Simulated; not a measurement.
# Phonon-limited resistivity of ThRu2 (Fd-3m)

Aim: how strongly do electrons couple to phonons in ThRu2 (Fd-3m), and what resistivity does that give?

Method: DFT PBEsol, scalar-relativistic, plane waves, PAW.

This is a report of a sequence of runs, with most program output left out.

## Step 1: The structure

Symmetry: Fd-3m, No. 227, cubic system. Conventional cell: a = 7.652 Å, b = 7.652 Å, c = 7.652 Å, α = 90.00°, β = 90.00°, γ = 90.00°. Th has 12 Ru at 3.17 Å and 4 Th at 3.31 Å nearest. Nearest to Ru lie 6 Ru at 2.71 Å and 6 Th at 3.17 Å. Farther neighbours are not listed.

Structure file:

```cif
data_structure
_symmetry_space_group_name_H-M 'P 1'
_symmetry_Int_Tables_number 1
_cell_length_a 5.4108
_cell_length_b 5.4108
_cell_length_c 5.4108
_cell_angle_alpha 60.000
_cell_angle_beta 60.000
_cell_angle_gamma 60.000
_cell_volume 112.01
loop_
_atom_site_label
_atom_site_type_symbol
_atom_site_fract_x
_atom_site_fract_y
_atom_site_fract_z
_atom_site_occupancy
Th1 Th 0.00000 0.00000 0.00000 1
Th2 Th 0.25000 0.25000 0.25000 1
Ru3 Ru 0.62500 0.62500 0.62500 1
Ru4 Ru 0.12500 0.62500 0.62500 1
Ru5 Ru 0.62500 0.62500 0.12500 1
Ru6 Ru 0.62500 0.12500 0.62500 1
```

## Step 2: Single point at the fixed cell

The cubic cell is held at the measured volume, so this step is a single point, with the mesh and smearing of its input.

input.yaml reads:

```yaml
crystal:
  lattice:
    - [0.0, 3.826, 3.826]
    - [3.826, 0.0, 3.826]
    - [3.826, 3.826, 0.0]
  atoms:
    - { symbol: Th, position: [0.0, 0.0, 0.0] }
    - { symbol: Th, position: [0.25, 0.25, 0.25] }
    - { symbol: Ru, position: [0.625, 0.625, 0.625] }
    - { symbol: Ru, position: [0.125, 0.625, 0.625] }
    - { symbol: Ru, position: [0.625, 0.625, 0.125] }
    - { symbol: Ru, position: [0.625, 0.125, 0.625] }
kpoints:
  mp_grid: { grid: [6, 6, 6] }
hamiltonian:
  xc: pbesol
scf:
  occupations: { method: gaussian, width: 0.1 }
output:
  forces: true
  stress: true
  eigenvalues: true
```

Run with:

```console
dft run input.yaml --threads 4 --pin off --max-ram 20480MiB --backend cpu --events-out ev --progress --plain --runs-dir out
```

It took 1.4 s on 4 threads of Arm Neoverse V2, shared host; peak memory 0.51 GiB; 4.8 s of CPU time.

This step gave:

```yaml
pressure: -5.908 GPa
volume_per_atom: 18.67 Å³/atom
metallic_on_mesh: yes
gap_on_the_k_mesh: 0 eV
```

The run ends at a pressure of -5.91 GPa.

## Step 3: Ground state at the measured cell

Edit input.yaml of step 2 so:

```diff
@@ -17,3 +17,3 @@
 scf:
-  occupations: { method: gaussian, width: 0.1 }
+  occupations: { method: methfessel_paxton, width: 0.2 }
 output:
```

Run time: 1.4 s. Hardware: 4 threads; peak memory 0.51 GiB; 4.8 s of CPU time.

Numbers from this step:

```
pressure : -5.912 GPa
```

Against step 2 (now occupations Methfessel-Paxton and smearing width 0.2 eV), the free energy moves by +2.7 meV an atom. At -5.9 GPa the cell is away from the equilibrium volume of this level: left free, it would shrink.

## Step 4: Phonons: q 2×2×2, k 4×4×4

Before any scattering is computed, the phonons show whether the structure is a minimum.

input.yaml, the sections that differ from step 3:

```yaml
kpoints:
  mp_grid: { grid: [4, 4, 4] }
output:
  eigenvalues: true
phonons:
  method: dfpt
  qmesh: [2, 2, 2]
  temperatures: { t_max: 400, t_step: 50 }
  qpath:
    path:
      - [[0.0, 0.0, 0.0], [0.5, 0.0, 0.5], [0.625, 0.25, 0.625]]
      - [[0.375, 0.375, 0.75], [0.0, 0.0, 0.0], [0.5, 0.5, 0.5], [0.5, 0.25, 0.75], [0.5, 0.0, 0.5]]
    npoints: 10
# crystal, hamiltonian, scf: as in step 3
```

The job ended after 62 s (4 threads; peak memory 1.1 GiB; 3.9 min of CPU time).

Numbers from this step:

- zero point energy: 0.1176 eV/cell
- share of imaginary modes in the plain interpolation between solved wavevectors: 0
- highest frequency, solved or plainly interpolated: 229.3 cm⁻¹
- Debye temperature (second moment): 214 K

Solved on the 2×2×2 mesh alone; all other wavevectors are interpolated. Phonon branches along the path, in cm⁻¹:

| point | branch 1 | branch 2 | branch 3 | branch 4 | branch 15 | branch 16 | branch 17 | branch 18 |
| --- | --- | --- | --- | --- | --- | --- | --- | --- |
| Γ | 0 | 0 | 0 | 27 | 142 | 142 | 142 | 229 |
| halfway | 36 | 36 | 60 | 60 | 140 | 152 | 152 | 223 |
| X | 51 | 51 | 73 | 73 | 168 | 168 | 196 | 196 |
| halfway | 50 | 51 | 68 | 71 | 166 | 166 | 196 | 197 |
| U | 45 | 49 | 65 | 65 | 159 | 160 | 194 | 199 |
| jump to K | 45 | 49 | 65 | 65 | 159 | 160 | 194 | 199 |
| halfway | 21 | 39 | 61 | 63 | 140 | 150 | 156 | 221 |
| Γ | 0 | 0 | 0 | 27 | 142 | 142 | 142 | 229 |
| halfway | 24 | 24 | 49 | 56 | 144 | 144 | 148 | 224 |
| L | 41 | 41 | 43 | 43 | 149 | 149 | 196 | 204 |
| halfway | 41 | 46 | 49 | 62 | 150 | 153 | 193 | 203 |
| W | 48 | 48 | 62 | 62 | 160 | 160 | 196 | 196 |
| halfway | 50 | 50 | 66 | 66 | 164 | 164 | 196 | 196 |
| X | 51 | 51 | 73 | 73 | 168 | 168 | 196 | 196 |

Among the solved wavevectors the lowest mode, translations apart, is 26.9 cm⁻¹, so these are real on this k mesh.

## Step 5: Electron–phonon run: q 2×2×2, k 4×4×4, scattering 8×8×8

The cheapest meshes give a first estimate and the cost of a run.

Edit input.yaml of step 4 so:

```diff
@@ -29 +29,6 @@
     npoints: 10
+  electrical_resistivity:
+    mesh: [8, 8, 8]
+    temperatures: [20.0, 50.0, 77.0, 100.0, 150.0, 200.0, 300.0, 400.0]
+  superconductivity: { mesh: [8, 8, 8], eliashberg_equations: false }
+  electron_occupations: "off"
```

Elapsed: 1.8 min, on 4 threads; peak memory 1.3 GiB; 6.7 min of CPU time.

Numbers from this step:

* resistivity at 300 K: 222.7 μΩ cm
* coupling constant λ: 2.074
* density of states at the Fermi level: 4.558 states/eV a spin and cell
* log mean phonon energy ħω_log: 8.75 meV
* transport coupling constant λ_tr: 1.958, 1.958, 1.958 (xx, yy, zz)
* Drude plasma energy: 3.022, 3.022, 3.022 eV (xx, yy, zz)
* resistivity times mean free path: 12.94, 12.94, 12.94 × 10⁻¹⁶ Ω m² (xx, yy, zz)
* second-moment phonon energy ħω₂: 11.03 meV

Some points of the scattering mesh along the symmetry lines, up to three branches each (those of largest λ), at most 39 rows; the frequencies are those of the scattering step, which can differ from the solved and plainly interpolated ones; single rows converge slowly. Mode couplings:

| q1 | q2 | q3 | branch | ħω (meV) | λ_q | half width (meV) |
| --- | --- | --- | --- | --- | --- | --- |
| 0.375 | 0 | 0.375 | 3 | 7.68 | 0.22 | 0.185 |
| 0.375 | 0 | 0.375 | 10 | 12.97 | 0.226 | 0.546 |
| 0.375 | 0 | 0.375 | 11 | 14.03 | 0.107 | 0.301 |
| 0.25 | 0.25 | 0.5 | 1 | 3.6 | 0.2 | 0.0371 |
| 0.25 | 0.25 | 0.5 | 3 | 7.03 | 0.222 | 0.157 |
| 0.25 | 0.25 | 0.5 | 4 | 7.9 | 0.224 | 0.2 |
| 0.125 | 0.125 | 0.125 | 3 | 4.31 | 0.985 | 0.262 |
| 0.125 | 0.125 | 0.125 | 5 | 5.16 | 0.635 | 0.242 |
| 0.125 | 0.125 | 0.125 | 6 | 5.16 | 0.635 | 0.242 |
| 0.5 | 0.375 | 0.625 | 3 | 6.11 | 0.654 | 0.35 |
| 0.5 | 0.375 | 0.625 | 4 | 7.69 | 0.342 | 0.29 |
| 0.5 | 0.375 | 0.625 | 9 | 13.43 | 0.121 | 0.313 |
| 0.5 | 0 | 0.5 | 3 | 9.05 | 0.285 | 0.334 |
| 0.5 | 0 | 0.5 | 4 | 9.05 | 0.285 | 0.334 |
| 0.5 | 0 | 0.5 | 9 | 13.06 | 0.248 | 0.605 |

By its own test the run is not converged in the mesh. λ = 2.07 and 223 μΩ cm at 300 K. The run's own test puts 31 % between its two finest meshes on the component of the resistivity at 300 K that moves most, so it is not converged. By the run's own test λ moves by 18 % between its two finest scattering meshes.

## Step 6: Coupling and resistivity: q 2×2×2, k 6×6×6, scattering 8×8×8

The next rung changes the k mesh of the density and its response.

Edit input.yaml of step 5 so:

```diff
@@ -13,3 +13,3 @@
 kpoints:
-  mp_grid: { grid: [4, 4, 4] }
+  mp_grid: { grid: [6, 6, 6] }
 hamiltonian:
@@ -33,2 +33 @@
   superconductivity: { mesh: [8, 8, 8], eliashberg_equations: false }
-  electron_occupations: "off"
```

The mesh is denser.

It took 7.9 min on 4 threads; peak memory 7.9 GiB.

Numbers from this step:

- zero point energy: 0.1148 eV/cell
- highest frequency, solved or plainly interpolated: 226.3 cm⁻¹
- Debye temperature (second moment): 210 K
- resistivity at 300 K: 249.7 μΩ cm
- coupling constant λ: 2.368
- density of states at the Fermi level: 4.56 states/eV a spin and cell
- log mean phonon energy ħω_log: 7.805 meV
- transport coupling constant λ_tr: 2.224, 2.224, 2.224 (xx, yy, zz)
- Drude plasma energy: 3.03, 3.03, 3.03 eV (xx, yy, zz)
- resistivity times mean free path: 12.8, 12.8, 12.8 × 10⁻¹⁶ Ω m² (xx, yy, zz)
- second-moment phonon energy ħω₂: 10.32 meV

The Eliashberg function α²F has structure finer than the step of the table below, so its rows give means over 1 meV, whole bins alone (the curve runs from 0.11 to 27.9 meV). Peaks (meV: height): α²F 5.6: 0.870, 6.7: 1.31, 8.2: 0.925, 10.8: 0.969, 13.0: 1.08, 15.2: 1.17, 18.7: 0.816; α²F tr 5.6: 0.784, 6.7: 1.26, 8.2: 0.934, 10.8: 0.866, 13.0: 0.957, 15.2: 1.06, 18.7: 0.781.

Eliashberg function α²F against phonon energy; means over each step:

| phonon energy (meV) | α²F | α²F tr |
| --- | --- | --- |
| 1 | 0.00111 | 0.00105 |
| 2 | 0.0348 | 0.0296 |
| 3 | 0.173 | 0.150 |
| 4 | 0.464 | 0.423 |
| 5 | 0.586 | 0.532 |
| 6 | 0.813 | 0.748 |
| 7 | 0.963 | 0.934 |
| 8 | 0.695 | 0.689 |
| 9 | 0.636 | 0.586 |
| 10 | 0.689 | 0.665 |
| 11 | 0.785 | 0.736 |
| 12 | 0.377 | 0.410 |
| 13 | 0.698 | 0.665 |
| 14 | 0.610 | 0.590 |
| 15 | 0.623 | 0.572 |
| 16 | 0.446 | 0.413 |
| 17 | 0.120 | 0.113 |
| 18 | 0.514 | 0.480 |
| 19 | 0.607 | 0.590 |
| 20 | 0.143 | 0.140 |
| 21 | 0.0870 | 0.0810 |
| 22 | 0.138 | 0.123 |
| 23 | 0.192 | 0.162 |
| 24 | 0.0944 | 0.0895 |
| 25 | 0.152 | 0.149 |
| 26 | 0.0762 | 0.0732 |
| 27 | 0.0439 | 0.0422 |

The self-energy step met imaginary modes, so this run fell back to plain Fourier phonons and is not comparable with runs that kept it. By its own test the run is not converged in the mesh. λ = 2.37 and 250 μΩ cm at 300 K, against 2.07 and 223 in the run with q 2×2×2, k 4×4×4, scattering 8×8×8 (+14.2 % and +12.1 %). The run's own test puts 29 % between its two finest meshes on the component of the resistivity at 300 K that moves most, more than that change; on the next coarser mesh the mean ρ changes by +15.5 % between the two runs, against +12.1 % on the finest. By the run's own test λ moves by 25 % between its two finest scattering meshes.

## Step 7: Resistivity, another input

A variant of the input.

Edit input.yaml of step 6 so:

```diff
@@ -13,3 +13,3 @@
 kpoints:
-  mp_grid: { grid: [6, 6, 6] }
+  mp_grid: { grid: [4, 4, 4], shift: [0.5, 0.5, 0.5] }
 hamiltonian:
@@ -18,2 +18,3 @@
   occupations: { method: methfessel_paxton, width: 0.2 }
+  max_iter: 100
 output:
@@ -32,2 +33,2 @@
     temperatures: [20.0, 50.0, 77.0, 100.0, 150.0, 200.0, 300.0, 400.0]
-  superconductivity: { mesh: [8, 8, 8], eliashberg_equations: false }
+  electron_occupations: { method: fermi_dirac, width: 0.05 }
```

The job ended after 0.25 s (4 threads; peak memory 0.12 GiB).

The program refused the input before any cycle.

The program's message: “Error: invalid value for `phonons.electron_occupations`: the points of kpoints.mp_grid are shifted off the zone's centre or by kpoints.further_shifts, and the electron–hole pairs need one unshifted me …”

The change that led to it: eocc = ["fd", 0.05].

The phonon self-energy needs an unshifted k mesh, so the shift has to go.

## Step 8: Resistivity: finite displacements, step 0.005 Å, Methfessel–Paxton smearing of 0.1 eV

Finite displacements in a supercell are the other road to force constants and couplings; here with the base functional.

input.yaml, the sections that differ from step 7:

```yaml
kpoints:
  mp_grid: { grid: [4, 4, 4] }
scf:
  occupations: { method: methfessel_paxton, width: 0.1 }
phonons:
  method: fd
  supercell: [2, 2, 2]
  temperatures: { t_max: 400, t_step: 50 }
  qpath:
    path:
      - [[0.0, 0.0, 0.0], [0.5, 0.0, 0.5], [0.625, 0.25, 0.625]]
      - [[0.375, 0.375, 0.75], [0.0, 0.0, 0.0], [0.5, 0.5, 0.5], [0.5, 0.25, 0.75], [0.5, 0.0, 0.5]]
    npoints: 10
  electrical_resistivity:
    mesh: [8, 8, 8]
    temperatures: [20.0, 50.0, 77.0, 100.0, 150.0, 200.0, 300.0, 400.0]
  electron_occupations: "off"
  amplitude: 0.005
# crystal, hamiltonian, output: as in step 7
```

It took 2.2 min on 4 threads; peak memory 7.7 GiB.

The run ended with an error.

The program's message: “electrical resistivity: the mode of lowest frequency at the wavevector [0.0000, 0.0000, -0.5000] is imaginary, -33.47 cm⁻¹ (written negative): the force constants describe an unstable lattice; relax t …”

The run stops because a mode is imaginary on the scattering mesh, where no scattering rate is defined; denser k meshes, other smearings and, between solved wavevectors, finer q meshes show whether the instability is real.

## Step 9: Coupling and resistivity: q 2×2×2, k 6×6×6, scattering 12×12×12

The next rung changes the scattering mesh, which samples the Fermi surface.

input.yaml, the sections that differ from step 8:

```yaml
kpoints:
  mp_grid: { grid: [6, 6, 6] }
scf:
  occupations: { method: methfessel_paxton, width: 0.2 }
phonons:
  method: dfpt
  qmesh: [2, 2, 2]
  temperatures: { t_max: 400, t_step: 50 }
  qpath:
    path:
      - [[0.0, 0.0, 0.0], [0.5, 0.0, 0.5], [0.625, 0.25, 0.625]]
      - [[0.375, 0.375, 0.75], [0.0, 0.0, 0.0], [0.5, 0.5, 0.5], [0.5, 0.25, 0.75], [0.5, 0.0, 0.5]]
    npoints: 10
  electrical_resistivity:
    mesh: [12, 12, 12]
    temperatures: [20.0, 50.0, 77.0, 100.0, 150.0, 200.0, 300.0, 400.0]
  superconductivity: { mesh: [12, 12, 12] }
# crystal, hamiltonian, output: as in step 8
```

It took 8.6 min on 4 threads; peak memory 7.9 GiB.

This step gave:

* resistivity at 300 K: 257.4 μΩ cm
* coupling constant λ: 2.204
* density of states at the Fermi level: 4.172 states/eV a spin and cell
* log mean phonon energy ħω_log: 7.75 meV
* transport coupling constant λ_tr: 2.112, 2.112, 2.112 (xx, yy, zz)
* Drude plasma energy: 2.914, 2.914, 2.914 eV (xx, yy, zz)
* resistivity times mean free path: 13.82, 13.82, 13.82 × 10⁻¹⁶ Ω m² (xx, yy, zz)
* second-moment phonon energy ħω₂: 10.22 meV

[end of part 1 of 2]

[Logs are printed without paths, hosts, clocks, repeated set-up lines and the standing remarks that a program may print on its own settings, such as how far it seeks lower states.]

[Hosts, paths, dates, database ids (printed as entryN), source tags and the programs' standing remarks are cut or masked in the printed files.]
